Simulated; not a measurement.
# Stretching the linear Ca chain

Does stretching change the magnetism or the channel count of the linear Ca chain?

Main program and level: unnamed code; DFT PBE, plane waves, PAW; relaxation of a chain's period, in the first sound run; inputs show where later runs differ.

## Step 1: Set-up

The cell holds 1 atom: 1 Ca. Cell: a = 12.000 Å, b = 12.000 Å, c = 3.274 Å, α = 90.0°, β = 90.0°, γ = 90.0°. Vacuum lies along a and b. The structure's axis is c.

## Step 2: Relaxing the period

Band widths follow the bond lengths, so the chain is relaxed first. The atoms and the third cell vector are free; the box across stays fixed as vacuum. Moments are seeded so that a magnetic state can form if it lies lower. A Fermi-Dirac smearing is set since the result may be a metal. The pressure printed is a third of the stress's trace over the whole box, vacuum included; only the stress along the axis is relaxed.

input.yaml

```yaml
crystal:
  lattice:
    - [12.0, 0.0, 0.0]
    - [0.0, 12.0, 0.0]
    - [0.0, 0.0, 3.2736]
  atoms:
    - { symbol: Ca, position: [0.5, 0.5, 0.0], spin: 0.5 }
magnetization:
  spin_polarized: true
kpoints:
  mp_grid: { grid: [1, 1, 25] }
scf:
  occupations: { method: fermi_dirac, width: 0.05 }
hamiltonian:
  xc: pbe
relax:
  cell: { fix: [a, b, alpha, beta, gamma] }
  max_steps: 60
```

Run with:

```console
> dft run input.yaml --threads 4 --pin off --max-ram 16384MiB --backend cpu --events-out ev --progress --plain --runs-dir out
```

Numbers of over 12 decimals in the logs are rounded to 6 here.

The log of the run:

```text
Engine: dft, aarch64-unknown-linux-gnu
Pseudopotentials: kind: paw
Pseudopotential: Ca, paw, valence charge 10, recommended cutoff 420 eV (normal), Ca.paw
Functional definition: PBE
  parameter kappa = 0.804
  parameter beta = 0.066725
  exchange = pbe_x(kappa = kappa, mu = beta*pi^2/3)
  correlation = pbe_c(beta = beta)
Crystal: 1 atoms, lattice volume = 471.398 Å³
Basis set: ecut = 420 eV, 9267 PW (Γ), exchange–correlation on 162×162×48 points (8 copies of the dense FFT grid, shifted against one another)
Bands: 10, of which v1, the nominal top of the filled ones, is band 5 counted from 1 (4 counted from 0)
Symmetry: 16 space group operations
Space group: P4/mmm (ITA 123), of the structure as read, at distance tolerance 7.8e-5 Å
Magnetic group: BNS 123.339 (UNI 999), of the structure as read, at distance tolerance 7.8e-5 Å
k-points: 13 of 25
Non-local potential: Ca, projectors of the file, l = 0: 3, l = 1: 2, l = 2: 2
PAW form: soft (Blöchl's): semilocal exchange-correlation on the pseudo side does not see the compensation charge
PAW one-centre angular grid: Ca, 110 points (default); XC on 64 Gauss nodes
Initial density: superposition of atomic densities (neutral atoms: chi_scale 0, normalization atom)
Starting moments: Σ|m| = 0.5 μB on 1 of 1 site
Initial wavefunctions: pseudopotential atomic-orbital guess
Functional: x = pbe(κ = 0.804, μ = 0.219515), c = pbe(β = 0.066725)
SCF iter   1: F=—  HF=-1815.257736 eV  |F-HF|=—  |Δ(HF+E_count)|=         —  Δρ=6.11e-3 (↑4.69e-3 ↓6.11e-3)  dr2=1.03e0  dr2_m=5.66e-2  M=0.477 μB ∫|m|=0.477 μB  β_m=0.30  ethr=3.10e-3  ⟨swp⟩=9.7  Hψ=2704  notcnv=0
preconditioner: auto → LDOS  [metal: Δε(μ)=0.063 eV  Ē_g=2.104 eV  σ=0.050 eV  W_gap=0.30  n_scr=20 (ndim 8)  ℏωp=2.4 eV  f_vac=0.716  D(μ)=3.46/eV (n_scr^D=12)]
spin=Collinear: LDOS preconditioning applied to the charge; magnetization (m = ρ↑ − ρ↓) channel mixes plain (no charge-response kernel on spin).
SCF iter   2: F=—  HF=-1815.181152 eV  |F-HF|=—  |Δ(HF+E_count)|=   7.66e-2  Δρ=4.61e-3 (↑3.67e-3 ↓4.61e-3)  dr2=6.86e-1  dr2_m=3.03e-2  M=0.479 μB ∫|m|=0.479 μB  β_m=0.30  ethr=3.10e-3  ⟨swp⟩=1.7  Hψ=506  notcnv=0
SCF iter   3: F=—  HF=-1814.971705 eV  |F-HF|=—  |Δ(HF+E_count)|=   2.09e-1  Δρ=2.63e-3 (↑2.55e-3 ↓2.63e-3)  dr2=3.69e-2  dr2_m=2.15e-2  M=0.460 μB ∫|m|=0.461 μB  β_m=0.30  ethr=3.10e-3  ⟨swp⟩=2.9  Hψ=456  notcnv=0
SCF iter   4: F=—  HF=-1815.018488 eV  |F-HF|=—  |Δ(HF+E_count)|=   4.68e-2  Δρ=1.84e-3 (↑1.72e-3 ↓1.84e-3)  dr2=1.64e-2  dr2_m=1.15e-2  M=0.464 μB ∫|m|=0.465 μB  β_m=0.30  ethr=3.69e-4  ⟨swp⟩=2.0  Hψ=433  notcnv=0
SCF iter   5: F=—  HF=-1815.031869 eV  |F-HF|=—  |Δ(HF+E_count)|=   1.34e-2  Δρ=1.31e-3 (↑1.27e-3 ↓1.31e-3)  dr2=1.03e-3  dr2_m=6.91e-3  M=0.461 μB ∫|m|=0.462 μB  β_m=0.30  ethr=1.64e-4  ⟨swp⟩=2.9  Hψ=447  notcnv=0
SCF iter   6: F=—  HF=-1815.036463 eV  |F-HF|=—  |Δ(HF+E_count)|=   4.59e-3  Δρ=9.31e-4 (↑8.41e-4 ↓9.31e-4)  dr2=6.31e-4  dr2_m=3.32e-3  M=0.468 μB ∫|m|=0.468 μB  β_m=1.00  ethr=1.03e-5  ⟨swp⟩=2.1  Hψ=369  notcnv=0
SCF iter   7: F=—  HF=-1815.040510 eV  |F-HF|=—  |Δ(HF+E_count)|=   4.05e-3  Δρ=1.01e-4 (↑1.01e-4 ↓9.59e-5)  dr2=3.73e-5  dr2_m=2.02e-5  M=0.475 μB ∫|m|=0.476 μB  β_m=0.30  ethr=6.31e-6  ⟨swp⟩=2.6  Hψ=517  notcnv=0
SCF iter   8: F=—  HF=-1815.040787 eV  |F-HF|=—  |Δ(HF+E_count)|=   2.77e-4  Δρ=6.19e-5 (↑6.15e-5 ↓6.19e-5)  dr2=1.39e-5  dr2_m=1.14e-5  M=0.476 μB ∫|m|=0.476 μB  β_m=1.00  ethr=3.73e-7  ⟨swp⟩=2.9  Hψ=426  notcnv=0
SCF iter   9: F=—  HF=-1815.040922 eV  |F-HF|=—  |Δ(HF+E_count)|=   1.35e-4  Δρ=1.82e-5 (↑1.07e-5 ↓1.82e-5)  dr2=1.41e-6  dr2_m=5.68e-7  M=0.477 μB ∫|m|=0.478 μB  β_m=0.30  ethr=1.39e-7  ⟨swp⟩=2.6  Hψ=444  notcnv=0
SCF iter  10: F=—  HF=-1815.040934 eV  |F-HF|=—  |Δ(HF+E_count)|=   1.18e-5  Δρ=1.53e-5 (↑9.97e-6 ↓1.53e-5)  dr2=8.77e-7  dr2_m=5.02e-7  M=0.477 μB ∫|m|=0.478 μB  β_m=0.30  ethr=1.41e-8  ⟨swp⟩=2.4  Hψ=414  notcnv=0
Mixer restart at iter 10: flushing history
spin-set hold released at iteration 10 (site moments contracting): the magnetisation degrees of freedom join the quasi-Newton model from the next iteration; the mixer history was flushed
SCF iter  11: F=—  HF=-1815.040941 eV  |F-HF|=—  |Δ(HF+E_count)|=   6.82e-6  Δρ=1.22e-5 (↑9.53e-6 ↓1.22e-5)  dr2=8.61e-7  dr2_m=3.85e-7  M=0.477 μB ∫|m|=0.478 μB  β_m=0.65  ethr=8.77e-9  ⟨swp⟩=2.5  Hψ=406  notcnv=0
SCF iter  12: F=—  HF=-1815.040954 eV  |F-HF|=—  |Δ(HF+E_count)|=   1.30e-5  Δρ=3.86e-6 (↑3.86e-6 ↓3.54e-6)  dr2=5.35e-7  dr2_m=2.68e-8  M=0.477 μB ∫|m|=0.478 μB  β_m=0.82  ethr=8.61e-9  ⟨swp⟩=2.2  Hψ=456  notcnv=0
SCF iter  13: F=—  HF=-1815.040954 eV  |F-HF|=—  |Δ(HF+E_count)|=   2.74e-7  Δρ=2.07e-6 (↑1.16e-6 ↓2.07e-6)  dr2=1.09e-7  dr2_m=6.05e-9  M=0.477 μB ∫|m|=0.478 μB  β_m=0.91  ethr=5.35e-9  ⟨swp⟩=1.7  Hψ=285  notcnv=0
SCF iter  14: F=—  HF=-1815.040954 eV  |F-HF|=—  |Δ(HF+E_count)|=   1.67e-7  Δρ=8.51e-7 (↑8.51e-7 ↓6.16e-7)  dr2=1.57e-9  dr2_m=2.12e-9  M=0.477 μB ∫|m|=0.478 μB  β_m=0.96  ethr=1.00e-9  ⟨swp⟩=3.8  Hψ=663  notcnv=0
SCF iter  15: F=—  HF=-1815.040954 eV  |F-HF|=—  |Δ(HF+E_count)|=   1.78e-8  Δρ=3.43e-7 (↑3.43e-7 ↓2.32e-7)  dr2=6.29e-10  dr2_m=2.99e-10  M=0.477 μB ∫|m|=0.478 μB  β_m=0.98  ethr=1.57e-11  ⟨swp⟩=3.5  Hψ=624  notcnv=0
SCF iter  16: F=-1815.040954 eV  HF=-1815.040954 eV  |F-HF|=1.02e-10  |Δ(HF+E_count)|=   3.21e-9  Δρ=7.72e-8 (↑6.30e-8 ↓7.72e-8)  dr2=3.21e-11  dr2_m=1.61e-11  M=0.477 μB ∫|m|=0.478 μB  ethr=6.29e-12  ⟨swp⟩=3.0  Hψ=532  notcnv=0
SCF 1 converged in 16 iterations: F = -1815.040954 eV  dr2 = 3.21e-11
  greatest PAW one-centre occupation: 0.996 electrons in one spin orbital (limit 2), on the Ca atom at site 0 (counted from 0), in its partial waves of l = 0
relax step   1: F+E_penalty+E_count = -1815.04095427 eV  Δ(F+E_penalty+E_count) = +0.000e0 eV  max|allowed force component| = 0.000e0 eV/Å  Δτ_max = 0.0000 Å  P = +0.307 GPa  Ω = 471.398 Å³  fix = [a, b, alpha, beta, gamma]  reactions: a -0.003, b -0.003 GPa  (16 SCF iters, dr2 threshold 1.00e-7 eV, accepted)
Crystal: 1 atoms, lattice volume = 484.378 Å³
Basis set: ecut = 420 eV, 9451 PW (Γ), exchange–correlation on 162×162×48 points (8 copies of the dense FFT grid, shifted against one another)
Initial density: handed on by an earlier stage of this run
Starting moments: Σ|m| = 0.5 μB on 1 of 1 site; this step starts from the density that it was given
Initial wavefunctions: those handed on with the density
iter 1 solved again at ethr=8.10e-5 eV; its pass at ethr=3.10e-3 eV (dr2=8.10e-3 eV) is discarded
[...]
SCF iter  10: F=-1815.197635 eV  HF=-1815.197635 eV  |F-HF|=4.68e-11  |Δ(HF+E_count)|=   1.11e-9  Δρ=7.08e-8 (↑7.08e-8 ↓4.26e-8)  dr2=5.03e-11  dr2_m=8.59e-12  M=0.301 μB ∫|m|=0.302 μB  ethr=1.19e-12  ⟨swp⟩=1.0  Hψ=862  notcnv=0
SCF 3 converged in 10 iterations: F = -1815.197635 eV  dr2 = 5.03e-11
relax step   3: F+E_penalty+E_count = -1815.19763492 eV  Δ(F+E_penalty+E_count) = -9.012e-2 eV  max|allowed force component| = 0.000e0 eV/Å  Δτ_max = 0.0000 Å  P = +0.165 GPa  Ω = 507.359 Å³  energy of the carried Pulay correction = -1.137e-4 eV  fix = [a, b, alpha, beta, gamma]  reactions: a -0.003, b -0.003 GPa  (10 SCF iters, dr2 threshold 1.00e-7 eV, accepted)
[...]
relax step   4: F+E_penalty+E_count = -1815.25489181 eV  Δ(F+E_penalty+E_count) = -5.726e-2 eV  max|allowed force component| = 0.000e0 eV/Å  Δτ_max = 0.0000 Å  P = +0.090 GPa  Ω = 530.929 Å³  energy of the carried Pulay correction = -1.829e-4 eV  fix = [a, b, alpha, beta, gamma]  reactions: a -0.003, b -0.003 GPa  (11 SCF iters, dr2 threshold 1.00e-7 eV, accepted)
[...]
relax step   5: F+E_penalty+E_count = -1815.27993834 eV  Δ(F+E_penalty+E_count) = -2.505e-2 eV  max|allowed force component| = 0.000e0 eV/Å  Δτ_max = 0.0000 Å  P = +0.025 GPa  Ω = 554.499 Å³  energy of the carried Pulay correction = -2.483e-4 eV  fix = [a, b, alpha, beta, gamma]  reactions: a -0.004, b -0.004 GPa  (13 SCF iters, dr2 threshold 1.00e-7 eV, accepted)
[...]
relax step   6: F+E_penalty+E_count = -1815.28324228 eV  Δ(F+E_penalty+E_count) = -3.304e-3 eV  max|allowed force component| = 0.000e0 eV/Å  Δτ_max = 0.0000 Å  P = +0.004 GPa  Ω = 564.572 Å³  energy of the carried Pulay correction = -2.751e-4 eV  fix = [a, b, alpha, beta, gamma]  reactions: a -0.005, b -0.005 GPa  (11 SCF iters, dr2 threshold 1.76e-8 eV, accepted)
[...]
relax step   7: F+E_penalty+E_count = -1815.28350526 eV  Δ(F+E_penalty+E_count) = -2.630e-4 eV  max|allowed force component| = 0.000e0 eV/Å  Δτ_max = 0.0000 Å  P = -0.003 GPa  Ω = 568.328 Å³  energy of the carried Pulay correction = -2.850e-4 eV  fix = [a, b, alpha, beta, gamma]  reactions: a -0.005, b -0.005 GPa  (10 SCF iters, accepted)
Basis set: ecut = 420 eV, 11141 PW (Γ), exchange–correlation on 162×162×54 points (8 copies of the dense FFT grid, shifted against one another)
Initial wavefunctions: pseudopotential atomic-orbital guess (no wavefunctions were taken with the density)
iter 1 solved again at ethr=2.85e-6 eV; its pass at ethr=3.10e-3 eV (dr2=2.85e-4 eV) is discarded
SCF iter   1: F=—  HF=-1815.286137 eV  |F-HF|=—  |Δ(HF+E_count)|=         —  Δρ=4.00e-5 (↑4.00e-5 ↓4.00e-5)  dr2=8.84e-6  dr2_m=1.73e-12  M=-0.000 μB ∫|m|=0.000 μB  β_m=0.30  ethr=2.85e-6  ⟨swp⟩=3.2  Hψ=3492  notcnv=0
preconditioner: auto → Resta (q_TF=auto, 1.391 Å⁻¹)  ε∞=2.3  [insulator: Δε(μ)=0.198 eV  Ē_g=1.961 eV  σ=0.050 eV  W_gap=0.66  n_scr=20 (ndim 8)  ℏωp=2.2 eV  f_vac=0.733  D(μ)=1.62/eV (n_scr^D=4)  ε∞_Penn≈2.3  vacuum switching on, ρ_ref=2.8e-4 e/Å³]
spin=Collinear: Resta preconditioning applied to the charge; magnetization (m = ρ↑ − ρ↓) channel mixes plain (no charge-response kernel on spin).
SCF iter   2: F=—  HF=-1815.286141 eV  |F-HF|=—  |Δ(HF+E_count)|=   3.66e-6  Δρ=2.78e-5 (↑2.78e-5 ↓2.78e-5)  dr2=3.93e-6  dr2_m=1.47e-12  M=-0.000 μB ∫|m|=0.000 μB  β_m=0.59  ethr=8.84e-8  ⟨swp⟩=1.5  Hψ=288  notcnv=0
SCF iter   3: F=—  HF=-1815.286148 eV  |F-HF|=—  |Δ(HF+E_count)|=   7.47e-6  Δρ=2.80e-6 (↑2.80e-6 ↓2.80e-6)  dr2=4.76e-8  dr2_m=9.86e-13  M=-0.000 μB ∫|m|=0.000 μB  β_m=0.65  ethr=3.93e-8  ⟨swp⟩=2.8  Hψ=440  notcnv=0
SCF iter   4: F=—  HF=-1815.286228 eV  |F-HF|=—  |Δ(HF+E_count)|=   8.01e-5  Δρ=5.40e-7 (↑5.29e-7 ↓5.40e-7)  dr2=7.90e-9  dr2_m=8.01e-13  M=-0.000 μB ∫|m|=0.000 μB  β_m=0.81  ethr=4.76e-10  ⟨swp⟩=2.4  Hψ=362  notcnv=0
SCF iter   5: F=—  HF=-1815.286228 eV  |F-HF|=—  |Δ(HF+E_count)|=   9.89e-9  Δρ=1.79e-7 (↑1.66e-7 ↓1.79e-7)  dr2=1.01e-9  dr2_m=6.37e-13  M=-0.000 μB ∫|m|=0.000 μB  β_m=0.91  ethr=7.90e-11  ⟨swp⟩=2.1  Hψ=318  notcnv=0
SCF iter   6: F=—  HF=-1815.286228 eV  |F-HF|=—  |Δ(HF+E_count)|=  9.52e-10  Δρ=2.31e-8 (↑1.67e-8 ↓2.31e-8)  dr2=1.13e-11  dr2_m=5.25e-13  M=-0.000 μB ∫|m|=0.000 μB  β_m=0.95  ethr=1.01e-11  ⟨swp⟩=2.2  Hψ=354  notcnv=0
SCF iter   7: F=-1815.286228 eV  HF=-1815.286228 eV  |F-HF|=2.04e-10  |Δ(HF+E_count)|=   4.32e-7  Δρ=1.57e-8 (↑1.44e-8 ↓1.57e-8)  dr2=3.81e-12  dr2_m=4.30e-13  M=-0.000 μB ∫|m|=0.000 μB  ethr=1.00e-12  ⟨swp⟩=8.5  Hψ=1204  notcnv=0
the starting moments were not kept: the SCF closed with an absolute magnetisation of 4.0e-5 μB, where they sum to 0.5 μB in size (1 site). That is at most 0.1 of that sum.
SCF 8 converged in 7 iterations: F = -1815.286228 eV  dr2 = 3.81e-12
relax step   8: F+E_penalty+E_count = -1815.28622790 eV  Δ(F+E_penalty+E_count) = -2.723e-3 eV  max|allowed force component| = 0.000e0 eV/Å  Δτ_max = 0.0000 Å  P = +0.005 GPa  Ω = 568.328 Å³  fix = [a, b, alpha, beta, gamma]  reactions: a -0.004, b -0.004 GPa  stress off target by 2.31e-2 GPa on what of the cell is left free  SCF on the basis re-selected at this cell (its energy is not comparable with the rows above)  (7 SCF iters)
basis re-selected at this cell: Δ(F+E_penalty+E_count) = -2.723e-3 eV, ΔP = +0.008 GPa vs the last step (what re-selecting the basis moved, of the pressure what is left beyond the Pulay correction that the steps carried, after the strain that the cell walked since its last selection, with what the two solves' SCF thresholds leave and, on support functions, any second-order correction that the steps lacked; it is no measure of the basis error at this ecutwfc). The dense FFT grid was sized anew with the basis: this SCF ran on 81×81×27 points, the steps before it on 81×81×24, so part of this shift can come from that change (see relax.cell in the input reference). [rest of the remark cut]
SCF converged after 7 iterations
Magnetization: -0.0000 μB (5.0000 up, 5.0000 down)
Absolute magnetization: 0.0000 μB (∫|ρ↑−ρ↓|, with the PAW one-centre terms)
Spin contamination: 0.0000 ħ² per cell (⟨S²⟩ above its minimum at these occupations)
Per-site moments (μB) at R_I (Å): [(-1.520339564334895e-6, 1.628024)]
Free energy (F): -1815.286228 eV
Harris-Foulkes:  -1815.286228 eV  (|F-HF|=2.04e-10)
Internal energy: -1815.269435 eV  (E = F + TS)
E sigma→0 (E₀):  -1815.277832 eV
Entropy (-TS):   -0.016792 eV (-16.792 meV/atom)
Fermi energy:    -1.581488 eV
--- Per-component energies (eV) ---
  E_band       = -257.791799
  E_kinetic    = 271.992687
  E_local      = -1726.215177  (includes V_loc(G=0)·N_el)
  E_nonlocal   = 63.692948
  E_hartree    = 681.773779
  E_xc         = -133.703720
  E_vxc        = -166.431206  (∫ρ·V_xc dr)
  E_paw        = -858.084940  (= ΣΔE_a)
  E_vpaw       = -64.378529  (= ΣTr[D̂ρ^β])
  E_aug_tail   = -0.000006  (compensation charges beyond the density's cutoff)
  E_ewald      = -114.725007
  E_smearing   = -0.016792  (= −TS)
  E_closure    = 0.000000  (closes the sum)
  Σ components = -1815.286228   (vs F -1815.286228, Δ=0.00e0)
--- Forces (eV/Å), atoms counted from 1 ---
  atom   1  Ca     0.00000000    -0.00000000     0.00000000
  max |Σ_I F_I| component: 1.26e-29 eV/Å
--- Stress (GPa, compression-positive) ---
       -0.003644       0.000000       0.000000
        0.000000      -0.003644       0.000000
        0.000000       0.000000       0.023077
  P = ⅓ Tr σ = 0.0053 GPa (0.053 kbar)
--- Relaxed structure (7 steps of the walk, 7 accepted, 1 SCFs on fresh bases) ---
  F+E_penalty+E_count = -1815.28622790 eV   max|allowed force component| = 0.000e0 eV/Å   (the final SCF, on the basis selected at the relaxed cell)
  cell:  # Å, volume = 568.3284 Å³
    - [12.0, 0.0, 0.0]
    - [0.0, 12.0, 0.0]
    - [0.0, 0.0, 3.946725]
  atoms:
    - { symbol: Ca, position: [0.5, 0.5, 0.0] }
```

It took 29 s on 4 threads of Arm Neoverse V1, shared host; peak memory 0.7 GiB; 1.8 min of CPU time.

Relaxation path:

| step | energy less that of the first step (eV) | largest force component (eV/Å) | pressure (GPa) | volume (Å³) |
| --- | --- | --- | --- | --- |
| 1 | 0.0000 | 0.0000 | 0.31 | 471.40 |
| 2 | -0.0666 | 0.0000 | 0.25 | 484.38 |
| 3 | -0.1567 | 0.0000 | 0.16 | 507.36 |
| 4 | -0.2139 | 0.0000 | 0.09 | 530.93 |
| 5 | -0.2390 | 0.0000 | 0.03 | 554.50 |
| 6 | -0.2423 | 0.0000 | 0.00 | 564.57 |
| 7 | -0.2426 | 0.0000 | 0.00 | 568.33 |
| 8* | -0.2453 | 0.0000 | 0.01 | 568.33 |

Relaxation steps marked * repeat the geometry before them on a plane-wave basis chosen anew for their cell, so energy and pressure can jump there.

| cell as run | before | after | change |
| --- | --- | --- | --- |
| c (Å) | 3.274 | 3.947 | +20.6 % |

The relaxed structure:

```xyz
1
Lattice="12.0000 0.0000 0.0000 0.0000 12.0000 0.0000 0.0000 0.0000 3.9467" Properties=species:S:1:pos:R:3
Ca    6.0000    6.0000    0.0000
```

Numbers from this step:

```yaml
energy_at_zero_smearing: -1815.2778 eV
cell_length_along_the_wire: 3.947 Å
```

The cell's length comes to 3.947 Å with no moment. That is +21 % against the start, more than a small adjustment.

The cell grew by 20.6 % in its periodic edges.

[end of part 1 of 3]

[Logs are printed without paths, hosts, clocks, repeated set-up lines and the standing remarks that a program may print on its own settings, such as how far it seeks lower states.]

[Hosts, paths, dates, database ids (printed as entryN), source tags and the programs' standing remarks are cut or masked in the printed files.]
